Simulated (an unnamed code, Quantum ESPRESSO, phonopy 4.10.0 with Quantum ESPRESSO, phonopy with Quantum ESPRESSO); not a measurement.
# Calculated records

```cif
data_hfo2
_symmetry_space_group_name_H-M 'P 1'
_symmetry_Int_Tables_number 1
_cell_length_a 3.2400
_cell_length_b 3.2400
_cell_length_c 20.0000
_cell_angle_alpha 90.000
_cell_angle_beta 90.000
_cell_angle_gamma 120.000
_cell_volume 181.82
loop_
_atom_site_label
_atom_site_type_symbol
_atom_site_fract_x
_atom_site_fract_y
_atom_site_fract_z
_atom_site_occupancy
Hf1 Hf 0.00000 0.00000 0.50000 1
O2 O 0.33333 0.66667 0.54619 1
O3 O 0.66667 0.33333 0.45381 1
_calc_subject 'HfO2 (P-3m1): what a setting does to phonons from forces'
_calc_method 'DFT LDA, scalar-relativistic, plane waves, JTH PAW pseudopotentials (and 1 further level or step)'
_calc_program 'unnamed code, Quantum ESPRESSO 7.5 and phonopy 4.10.0 with Quantum ESPRESSO 7.5'
_calc_settings_of_one_run 'X LDA, P JTH PAW, cutoff 50 Ry, smearing width 0.002 Ry, 9×9×1 k-mesh, 1×1×1 supercell, displacement 0.001 Å, n displaced cells 3'
_calc_notes 'Values taken over the cell’s volume include its vacuum. No row of the table has an imaginary mode at the zone centre; other wavevectors were not solved. Only the limit of small shifts gives harmonic frequencies; anharmonic terms grow as the square of the shift, soonest in soft modes. Linewidths and thermal expansion are left out. Spin-orbit coupling is left out, which can matter for the heavy elements here.'
_calc_space_group_after_relaxation 'P-3m1'
_calc_highest_and_lowest_optical_mode_quantum_espresso_lda_jth_paw_50_shift_0p001_a '551 and 286 cm⁻¹'
_calc_highest_and_lowest_optical_mode_quantum_espresso_lda_jth_paw_50_shift_0p005_a '551 and 286 cm⁻¹'
_calc_highest_and_lowest_optical_mode_quantum_espresso_lda_jth_paw_50_shift_0p05_a '550 and 289 cm⁻¹'
_calc_highest_and_lowest_optical_mode_quantum_espresso_lda_jth_paw_50_shift_0p1_a '549 and 297 cm⁻¹'
_calc_highest_and_lowest_optical_mode_quantum_espresso_lda_jth_paw_50_shift_0p2_a '557 and 327 cm⁻¹'
_calc_highest_optical_zone_centre_mode_no_lo_to_term_first_level '551.3 cm⁻¹'
```

Measured cost (LDA, HfO2, 3 atoms), on 2 threads of Arm Neoverse V2, shared host:

| program | run | k-mesh | cutoff | supercell | runs | wall time |
| --- | --- | --- | --- | --- | --- | --- |
| unnamed code | SCF | 6×6×1 | 420 eV | – | 1 | 1 s |

[Host names and launcher messages were left out of these logs when they were recorded.]

[Logs are printed without paths, hosts, clocks, repeated set-up lines and the standing remarks that a program may print on its own settings, such as how far it seeks lower states.]

[Hosts, paths, dates, database ids (printed as entryN), source tags and the programs' standing remarks are cut or masked in the printed files.]
